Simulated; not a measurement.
**Slab bands of 1T-PtSe2, 2 layers**

Aim: the slab bands of 1T-PtSe2, 2 layers, with their weight on the outer layers.

Program: an electronic-structure code. Level of theory: plane-wave DFT, PBEsol-D3(BJ), built-in PAW, in the first sound run; inputs show where later runs differ. Results are calculated unless marked as measured.

### 1. The starting structure

The cell holds 6 atoms: 4 Se and 2 Pt. Cell: a = 3.750 Å, b = 3.750 Å, c = 46.235 Å, α = 90.0°, β = 90.0°, γ = 120.0°. Vacuum lies along c.

As a file:

```cif
data_structure
_symmetry_space_group_name_H-M 'P 1'
_symmetry_Int_Tables_number 1
_cell_length_a 3.7500
_cell_length_b 3.7500
_cell_length_c 46.2354
_cell_angle_alpha 90.000
_cell_angle_beta 90.000
_cell_angle_gamma 120.000
_cell_volume 563.08
loop_
_atom_site_label
_atom_site_type_symbol
_atom_site_fract_x
_atom_site_fract_y
_atom_site_fract_z
_atom_site_occupancy
Se1 Se 0.66667 0.33333 0.41743 1
Pt2 Pt 0.00000 0.00000 0.44195 1
Se3 Se 0.33333 0.66667 0.46648 1
Se4 Se 0.66667 0.33333 0.53352 1
Pt5 Pt 0.00000 0.00000 0.55805 1
Se6 Se 0.33333 0.66667 0.58257 1
```

### 2. Relaxation

The starting cell is a guess, so the in-plane lattice and the atoms are relaxed first, with the slab cut off from its images along the normal.

Input file input.yaml:

```yaml
crystal:
  lattice:
    - [3.75, 0.0, 0.0]
    - [-1.875, 3.2475952642, 0.0]
    - [0.0, 0.0, 46.23543559]
  atoms:
    - { symbol: Se, position: [0.6666666667, 0.3333333333, 0.4174287482] }
    - { symbol: Pt, position: [0.0, 0.0, 0.4419523389] }
    - { symbol: Se, position: [0.3333333333, 0.6666666667, 0.4664759295] }
    - { symbol: Se, position: [0.6666666667, 0.3333333333, 0.5335240705] }
    - { symbol: Pt, position: [0.0, 0.0, 0.5580476611] }
    - { symbol: Se, position: [0.3333333333, 0.6666666667, 0.5825712518] }
  periodic: [true, true, false]
kpoints:
  mp_grid: { grid: [12, 12, 1] }
hamiltonian:
  xc: pbesol
  dispersion: d3bj
scf:
  occupations: { method: fermi_dirac, width: 0.1 }
  convergence: { dr2_threshold: 1.0e-09 }
relax:
  f_tol: 0.01
  max_steps: 60
  cell: {}
output:
  write_potential: true
  write_density: true
  volumetric_format: npy
```

Started as:

```console
$ dft run input.yaml --threads 4 --pin off --max-ram 6144MiB --backend cpu --events-out ev --progress --plain --runs-dir out
```

Numbers of over 12 decimals in the logs are rounded to 6 here.

What it wrote:

```text
Warning: relax.cell: scf.convergence.dr2_threshold = 1e-9 eV is looser than the 1.92920717431e-10 eV advised for a relaxation that steers and ends on the stress (1e-10 eV for each atom of the cell: 6, times the square of relax.cell.stress_2d_tol = 0.05 N/m over 17.6 Å (the atoms' height at the walk's start and 5 Å past either face), 2.835e-2 GPa, over a crystal's default 0.05). What an SCF threshold leaves in a stress goes as its square root, and in the free energy as the threshold itself, and one threshold admits the most on a small cell: [figures from the program's tests cut] Set scf.convergence.dr2_threshold to 1.92920717431e-10 eV or tighter. [rest of the remark cut]
Engine: dft, aarch64-unknown-linux-gnu
Pseudopotentials: kind: paw
Pseudopotential: Se, paw, valence charge 16, recommended cutoff 420 eV (normal), Se.paw
Pseudopotential: Pt, paw, valence charge 18, recommended cutoff 420 eV (normal), Pt.paw
Functional definition: PBEsol
  exchange = pbesol_x
  correlation = pbesol_c
Crystal: 6 atoms, lattice volume = 563.077 Å³
Basis set: ecut = 420 eV, 11087 PW (Γ), exchange–correlation on 54×54×640 points (8 copies of the dense FFT grid, shifted against one another)
Bands: 60, of which v1, the nominal top of the filled ones, is band 50 counted from 1 (49 counted from 0)
Symmetry: 12 space group operations
Space group: P-3m1 (ITA 164), of the structure as read, at distance tolerance 8.3e-5 Å
k-points: 19 of 144
Non-local potential: Se, projectors of the file, l = 0: 2, l = 1: 2, l = 2: 3, l = 3: 1
Non-local potential: Pt, projectors of the file, l = 0: 3, l = 1: 2, l = 2: 2, l = 3: 1
PAW form: soft (Blöchl's): semilocal exchange-correlation on the pseudo side does not see the compensation charge
PAW frozen core: Se, regenerated for the run's functional, and the local potential with it (the file was generated under x = pbe(κ = 0.804, μ = 0.219515), c = pbe(β = 0.066725))
PAW frozen core: Pt, regenerated for the run's functional, and the local potential with it (the file was generated under x = pbe(κ = 0.804, μ = 0.219515), c = pbe(β = 0.066725))
PAW one-centre angular grid: Se, 590 points (default); XC on 64 Gauss nodes
PAW one-centre angular grid: Pt, 590 points (default); XC on 64 Gauss nodes
Initial density: superposition of atomic densities (neutral atoms: chi_scale 0, normalization atom), corrected by the library's trained network
Initial wavefunctions: pseudopotential atomic-orbital guess
Functional: x = pbesol(κ = 0.804, μ = 0.123457), c = pbesol(β = 0.046)
SCF iter   1: F=—  HF=-46468.164823 eV  |F-HF|=—  |Δ(HF+E_count)|=         —  Δρ=2.02e-3  dr2=3.85e-2  ethr=1.77e-3  ⟨swp⟩=13.7  Hψ=6482  notcnv=0  defer=16
preconditioner: auto → LDOS  [insulator: Δε(μ)=0.643 eV  Ē_g=10.042 eV  σ=0.100 eV  W_gap=0.92  n_scr=84 (ndim 8)  ℏωp=10.4 eV  f_vac=0.760  D(μ)=0.16/eV (n_scr^D=2)  ε∞_Penn≈2.1  β→1.0]
SCF iter   2: F=—  HF=-46468.176016 eV  |F-HF|=—  |Δ(HF+E_count)|=   1.12e-2  Δρ=2.43e-3  dr2=2.20e-1  ethr=3.85e-5  ⟨swp⟩=4.2  Hψ=3416  notcnv=0  defer=33
SCF iter   3: F=—  HF=-46468.168366 eV  |F-HF|=—  |Δ(HF+E_count)|=   7.65e-3  Δρ=2.19e-3  dr2=2.63e-1  ethr=3.85e-5  ⟨swp⟩=4.0  Hψ=2507  notcnv=0  defer=33
SCF iter   4: F=—  HF=-46468.155877 eV  |F-HF|=—  |Δ(HF+E_count)|=   1.25e-2  Δρ=1.70e-3  dr2=1.51e-1  ethr=3.85e-5  ⟨swp⟩=1.7  Hψ=1286  notcnv=0  defer=32
SCF iter   5: F=—  HF=-46468.140870 eV  |F-HF|=—  |Δ(HF+E_count)|=   1.50e-2  Δρ=4.03e-4  dr2=4.78e-3  ethr=3.85e-5  ⟨swp⟩=2.7  Hψ=1803  notcnv=0  defer=32
SCF iter   6: F=—  HF=-46468.140463 eV  |F-HF|=—  |Δ(HF+E_count)|=   4.07e-4  Δρ=1.30e-4  dr2=2.30e-4  ethr=4.78e-6  ⟨swp⟩=2.9  Hψ=1899  notcnv=0  defer=30
SCF iter   7: F=—  HF=-46468.140408 eV  |F-HF|=—  |Δ(HF+E_count)|=   5.43e-5  Δρ=6.79e-5  dr2=3.95e-5  ethr=2.30e-7  ⟨swp⟩=3.6  Hψ=2269  notcnv=0  defer=30
SCF iter   8: F=—  HF=-46468.140422 eV  |F-HF|=—  |Δ(HF+E_count)|=   1.34e-5  Δρ=1.26e-5  dr2=8.10e-7  ethr=3.95e-8  ⟨swp⟩=3.4  Hψ=2149  notcnv=0  defer=30
SCF iter   9: F=—  HF=-46468.140549 eV  |F-HF|=—  |Δ(HF+E_count)|=   1.27e-4  Δρ=5.21e-6  dr2=1.87e-7  ethr=8.10e-10  ⟨swp⟩=3.8  Hψ=2433  notcnv=0  defer=31
SCF iter  10: F=—  HF=-46468.140550 eV  |F-HF|=—  |Δ(HF+E_count)|=   6.56e-7  Δρ=8.64e-7  dr2=3.98e-9  ethr=1.87e-10  ⟨swp⟩=3.3  Hψ=2092  notcnv=0  defer=31
SCF iter  11: F=-46468.140550 eV  HF=-46468.140550 eV  |F-HF|=5.65e-9  |Δ(HF+E_count)|=   3.70e-8  Δρ=2.67e-7  dr2=3.75e-10  ethr=1.00e-12  ⟨swp⟩=12.4  Hψ=8713  notcnv=0
SCF 1 converged in 11 iterations: F = -46468.140550 eV  dr2 = 3.75e-10
  greatest PAW one-centre occupation: 1.000 electrons in one spin orbital (limit 2), on the Pt atom at site 4 (counted from 0), in its partial waves of l = 0
relax step   1: F+E_penalty+E_count = -46468.14054958 eV  Δ(F+E_penalty+E_count) = +0.000e0 eV  max|allowed force component| = 1.774e0 eV/Å  Δτ_max = 0.0000 Å  P = +5.950 N/m  Ω = 563.077 Å³  fix = [c, alpha, beta]  reactions: c +0.000 N/m  (11 SCF iters, accepted)
Crystal: 6 atoms, lattice volume = 558.937 Å³
Basis set: ecut = 420 eV, 10979 PW (Γ), exchange–correlation on 54×54×640 points (8 copies of the dense FFT grid, shifted against one another)
Initial density: handed on by an earlier stage of this run
Initial wavefunctions: those handed on with the density
iter 1 solved again at ethr=9.91e-5 eV; its pass at ethr=3.10e-3 eV (dr2=9.91e-2 eV) is discarded
SCF iter   1: F=—  HF=-46468.650291 eV  |F-HF|=—  |Δ(HF+E_count)|=         —  Δρ=6.06e-3  dr2=9.98e-2  ethr=9.91e-5  ⟨swp⟩=3.5  Hψ=6155  notcnv=0  defer=1
preconditioner: auto → LDOS  [insulator: Δε(μ)=0.360 eV  Ē_g=9.547 eV  σ=0.100 eV  W_gap=0.72  n_scr=84 (ndim 8)  ℏωp=10.4 eV  f_vac=0.754  D(μ)=0.45/eV (n_scr^D=4)  ε∞_Penn≈2.2  β→1.0]
SCF iter   2: F=—  HF=-46468.663427 eV  |F-HF|=—  |Δ(HF+E_count)|=   1.31e-2  Δρ=3.17e-3  dr2=1.95e-1  ethr=9.91e-5  ⟨swp⟩=3.6  Hψ=2750  notcnv=0
SCF iter   3: F=—  HF=-46468.648344 eV  |F-HF|=—  |Δ(HF+E_count)|=   1.51e-2  Δρ=2.54e-3  dr2=1.96e-1  ethr=9.91e-5  ⟨swp⟩=4.0  Hψ=2667  notcnv=0  defer=17
SCF iter   4: F=—  HF=-46468.631648 eV  |F-HF|=—  |Δ(HF+E_count)|=   1.67e-2  Δρ=1.17e-3  dr2=2.13e-2  ethr=9.91e-5  ⟨swp⟩=2.3  Hψ=1423  notcnv=0  defer=22
SCF iter   5: F=—  HF=-46468.627965 eV  |F-HF|=—  |Δ(HF+E_count)|=   3.68e-3  Δρ=2.18e-4  dr2=1.11e-3  ethr=2.13e-5  ⟨swp⟩=2.8  Hψ=1649  notcnv=0  defer=22
SCF iter   6: F=—  HF=-46468.627742 eV  |F-HF|=—  |Δ(HF+E_count)|=   2.24e-4  Δρ=7.82e-5  dr2=4.59e-5  ethr=1.11e-6  ⟨swp⟩=3.2  Hψ=1956  notcnv=0  defer=22
[...]
SCF 3 converged in 10 iterations: F = -46468.778803 eV  dr2 = 4.23e-10
relax step   3: F+E_penalty+E_count = -46468.77880271 eV  Δ(F+E_penalty+E_count) = -1.509e-1 eV  max|allowed force component| = 2.091e-1 eV/Å  Δτ_max = 0.1950 Å  P = -0.802 N/m  Ω = 544.932 Å³  energy of the carried Pulay correction = +8.904e-4 eV  fix = [c, alpha, beta]  reactions: c -0.000 N/m  (10 SCF iters, accepted)
[...]
relax step   4: F+E_penalty+E_count = -46468.76395133 eV  Δ(F+E_penalty+E_count) = +1.485e-2 eV  max|allowed force component| = 3.555e-1 eV/Å  Δτ_max = 0.1937 Å  P = +1.043 N/m  Ω = 545.411 Å³  energy of the carried Pulay correction = +8.665e-4 eV  fix = [c, alpha, beta]  (10 SCF iters, rejected (line search))
[...]
relax step   5: F+E_penalty+E_count = -46468.79839599 eV  Δ(F+E_penalty+E_count) = -1.959e-2 eV  max|allowed force component| = 4.809e-2 eV/Å  Δτ_max = 0.0854 Å  P = +0.280 N/m  Ω = 546.222 Å³  energy of the carried Pulay correction = +8.261e-4 eV  fix = [c, alpha, beta]  reactions: c +0.000 N/m  (10 SCF iters, accepted)
[...]
relax step   6: F+E_penalty+E_count = -46468.79980967 eV  Δ(F+E_penalty+E_count) = -1.414e-3 eV  max|allowed force component| = 2.870e-2 eV/Å  Δτ_max = 0.0253 Å  P = -0.027 N/m  Ω = 547.435 Å³  energy of the carried Pulay correction = +7.658e-4 eV  fix = [c, alpha, beta]  reactions: c -0.000 N/m  (9 SCF iters, accepted)
[...]
relax step   7: F+E_penalty+E_count = -46468.79994039 eV  Δ(F+E_penalty+E_count) = -1.307e-4 eV  max|allowed force component| = 2.940e-3 eV/Å  Δτ_max = 0.0040 Å  P = +0.011 N/m  Ω = 547.940 Å³  energy of the carried Pulay correction = +7.407e-4 eV  fix = [c, alpha, beta]  reactions: c +0.000 N/m  (7 SCF iters, accepted)
Basis set: ecut = 420 eV, 10727 PW (Γ), exchange–correlation on 50×50×640 points (8 copies of the dense FFT grid, shifted against one another)
Initial wavefunctions: pseudopotential atomic-orbital guess (no wavefunctions were taken with the density)
iter 1 solved again at ethr=1.21e-6 eV; its pass at ethr=3.10e-3 eV (dr2=1.21e-3 eV) is discarded
SCF iter   1: F=—  HF=-46468.799116 eV  |F-HF|=—  |Δ(HF+E_count)|=         —  Δρ=2.01e-5  dr2=3.38e-7  ethr=1.21e-6  ⟨swp⟩=6.2  Hψ=10603  notcnv=0
eigensolver tolerance schedule: the retry pair's looser diagonalisation over-reported the residual by 3569.72 of it (diagonalisation noise at an unbounded share of the residual, at the tolerance the schedule requests for it); recorded, not acted on — ethr = c·dr2/N_el stays at c = 1.0e-1
preconditioner: auto → LDOS  [metal: Δε(μ)=0.161 eV  Ē_g=9.819 eV  σ=0.100 eV  W_gap=0.34  n_scr=84 (ndim 8)  ℏωp=10.5 eV  f_vac=0.767  D(μ)=0.87/eV (n_scr^D=6)  β→1.0]
SCF iter   2: F=—  HF=-46468.799236 eV  |F-HF|=—  |Δ(HF+E_count)|=   1.20e-4  Δρ=4.01e-6  dr2=1.11e-7  ethr=3.38e-10  ⟨swp⟩=5.3  Hψ=3919  notcnv=0
SCF iter   3: F=—  HF=-46468.799236 eV  |F-HF|=—  |Δ(HF+E_count)|=   1.06e-7  Δρ=2.85e-6  dr2=7.54e-8  ethr=1.11e-10  ⟨swp⟩=3.0  Hψ=2398  notcnv=0
SCF iter   4: F=—  HF=-46468.799236 eV  |F-HF|=—  |Δ(HF+E_count)|=   2.29e-8  Δρ=5.06e-7  dr2=1.09e-9  ethr=7.54e-11  ⟨swp⟩=2.6  Hψ=1594  notcnv=0
SCF iter   5: F=-46468.799236 eV  HF=-46468.799236 eV  |F-HF|=2.76e-10  |Δ(HF+E_count)|=  5.82e-11  Δρ=2.30e-7  dr2=5.65e-10  ethr=1.00e-12  ⟨swp⟩=22.1  Hψ=9830  notcnv=0
SCF 8 converged in 5 iterations: F = -46468.799236 eV  dr2 = 5.65e-10
relax step   8: F+E_penalty+E_count = -46468.79923586 eV  Δ(F+E_penalty+E_count) = +7.045e-4 eV  max|allowed force component| = 2.949e-3 eV/Å  Δτ_max = 0.0000 Å  P = +0.010 N/m  Ω = 547.940 Å³  fix = [c, alpha, beta]  reactions: c +0.000 N/m  stress off target by 9.64e-3 N/m on what of the cell is left free  SCF on the basis re-selected at this cell (its energy is not comparable with the rows above)  (5 SCF iters)
basis re-selected at this cell: Δ(F+E_penalty+E_count) = +7.045e-4 eV, ΔP = -0.001 N/m vs the last step (what re-selecting the basis moved, of the pressure what is left beyond the Pulay correction that the steps carried, after the strain that the cell walked since its last selection, with what the two solves' SCF thresholds leave and, on support functions, any second-order correction that the steps lacked; it is no measure of the basis error at this ecutwfc). The dense FFT grid was sized anew with the basis: this SCF ran on 25×25×320 points, the steps before it on 27×27×320, so part of this shift can come from that change (see relax.cell in the input reference). [rest of the remark cut]
WARN: The output density's exchange-correlation potential varies sharply where the density is thin. Do not read a vacuum level from v_tot or v_xc, or from such a field of the output density. On a cell that repeats whose density bears no net charge and no dipole along the vacuum's axis use v_es (v_loc + v_h of the components); under efield.dipole_correction with no amplitude use v_es + v_field, which holds any externa [...]
SCF converged after 5 iterations
Free energy (F): -46468.799236 eV
Harris-Foulkes:  -46468.799236 eV  (|F-HF|=2.76e-10)
Internal energy: -46468.766863 eV  (E = F + TS)
E sigma→0 (E₀):  -46468.783049 eV
Entropy (-TS):   -0.032373 eV (-5.395 meV/atom)
Fermi energy:    -4.714715 eV
--- Per-component energies (eV) ---
  E_band       = -3719.838328
  E_kinetic    = 1752.000868
  E_local      = -664707.708515  (includes V_loc(G=0)·N_el)
  E_nonlocal   = -1962.034819
  E_hartree    = 330956.941994
  E_xc         = -935.382168
  E_vxc        = -999.047050  (∫ρ·V_xc dr)
  E_paw        = -26107.033856  (= ΣΔE_a)
  E_vpaw       = 283.073750  (= ΣTr[D̂ρ^β])
  E_aug_tail   = -0.001974  (compensation charges beyond the density's cutoff)
  E_ewald      = 314531.879827
  E_disp       = -2.035985  (pairwise vdW)
  E_core_change = 4.607764  (= ΣΔE_core)
  E_smearing   = -0.032373  (= −TS)
  E_closure    = 0.000000  (closes the sum)
  Σ components = -46468.799236   (vs F -46468.799236, Δ=0.00e0)
--- Forces (eV/Å), atoms counted from 1 ---
  atom   1  Se    -0.00000000     0.00000000     0.00198977
  atom   2  Pt    -0.00000000    -0.00000000    -0.00294942
  atom   3  Se     0.00000000    -0.00000000     0.00167767
  atom   4  Se     0.00000000     0.00000000    -0.00167767
  atom   5  Pt     0.00000000     0.00000000     0.00294942
  atom   6  Se     0.00000000    -0.00000000    -0.00198977
  max |Σ_I F_I| component: 2.31e-18 eV/Å
--- 2D stress c σ (N/m, compression-positive) ---
        0.009640       0.000000       0.000000
        0.000000       0.009640       0.000000
        0.000000       0.000000       0.000000
  P = ½ c Tr σ = 0.0096 N/m
--- Band table (eV; the first three rows and the last of 19) ---
  k-point 0: bands = [... 46 lower, -6.2012, -5.7506, -5.7506, -4.9769, -3.1708, -3.1708, -2.4616, -2.4616, ... 6 higher]
  k-point 1: bands = [... 46 lower, -6.1939, -5.8536, -5.7376, -4.7244, -3.5762, -3.3129, -2.9853, -2.5392, ... 6 higher]
  k-point 2: bands = [... 46 lower, -6.2708, -5.9237, -5.7797, -5.2076, -3.9332, -3.5571, -3.4924, -2.6959, ... 6 higher]
  k-point 18: bands = [... 46 lower, -7.1122, -7.1122, -6.5913, -6.5913, -4.4043, -4.4043, -3.0232, -3.0232, ... 6 higher]
  the weakly bound empty levels are not read free of the cell's end (no_gap_told)
--- Relaxed structure (7 steps of the walk, 6 accepted, 1 SCFs on fresh bases) ---
  F+E_penalty+E_count = -46468.79923586 eV   max|allowed force component| = 2.949e-3 eV/Å   (the final SCF, on the basis selected at the relaxed cell)
  cell:  # Å, volume = 547.9405 Å³
    - [3.699252, 0, 0]
    - [-1.849626, 3.203646, 0]
    - [0, 0, 46.23543559]
  atoms:
    - { symbol: Se, position: [0.666667, 0.333333, 0.420671] }
    - { symbol: Pt, position: [3.192076258058063e-18, 0, 0.448948] }
    - { symbol: Se, position: [0.333333, 0.666667, 0.476418] }
    - { symbol: Se, position: [0.666667, 0.333333, 0.523582] }
    - { symbol: Pt, position: [-3.1920762580581427e-18, 0, 0.551052] }
    - { symbol: Se, position: [0.333333, 0.666667, 0.579329] }
```

Wall time 83 s (4 threads of Arm Neoverse V1, shared host); peak memory 1.4 GiB.

Step by step:

```tsv
step	energy less that of the first step (eV)	largest force component (eV/Å)	volume (Å³)
1	0.0000	1.7741	563.08
2	-0.4873	0.3448	558.94
3	-0.6383	0.2091	544.93
4	-0.6234	0.3555	545.41
5	-0.6578	0.0481	546.22
6	-0.6593	0.0287	547.43
7	-0.6594	0.0029	547.94
8*	-0.6587	0.0029	547.94
```

Relaxation steps marked * repeat the geometry before them on a plane-wave basis chosen anew for their cell, so energy and pressure can jump there. Relaxation step 4 was tried and not accepted.

Forces are held to the 12 operations that the run works with; a distortion that breaks them can't arise in this run.

```tsv
cell as run	before	after	change
a (Å)	3.750	3.699	-1.4 %
b (Å)	3.750	3.699	-1.4 %
```

The atoms that moved most (Å, along periodic axes as changes of fractional coordinates times the final cell, across vacuum about the mean position):

```tsv
atom	dx	dy	dz	length
Se3	0.000	0.000	0.460	0.460
Se4	0.000	0.000	-0.460	0.460
Pt5	0.000	0.000	-0.323	0.323
Pt2	0.000	0.000	0.323	0.323
Se1	0.000	0.000	0.150	0.150
Se6	0.000	0.000	-0.150	0.150
```

Final coordinates:

```cif
data_structure
_symmetry_space_group_name_H-M 'P 1'
_symmetry_Int_Tables_number 1
_cell_length_a 3.6993
_cell_length_b 3.6993
_cell_length_c 46.2354
_cell_angle_alpha 90.000
_cell_angle_beta 90.000
_cell_angle_gamma 120.000
_cell_volume 547.94
loop_
_atom_site_label
_atom_site_type_symbol
_atom_site_fract_x
_atom_site_fract_y
_atom_site_fract_z
_atom_site_occupancy
Se1 Se 0.66667 0.33333 0.42067 1
Pt2 Pt 0.00000 0.00000 0.44895 1
Se3 Se 0.33333 0.66667 0.47642 1
Se4 Se 0.66667 0.33333 0.52358 1
Pt5 Pt 0.00000 0.00000 0.55105 1
Se6 Se 0.33333 0.66667 0.57933 1
```

This step gave:

```yaml
energy_at_zero_smearing: -46468.7830 eV
```

The lattice constant a goes from 3.750 to 3.699 Å.

(Part 1 of 3 ends here.)

[Logs are printed without paths, hosts, clocks, repeated set-up lines and the standing remarks that a program may print on its own settings, such as how far it seeks lower states.]

[Hosts, paths, dates, database ids (printed as entryN), source tags and the programs' standing remarks are cut or masked in the printed files.]

[Maps of the electrostatic potential energy from the program leave out the sawtooth potential of an applied field or a dipole correction, so their vacuum need not be flat; planar profiles and work functions include it.]
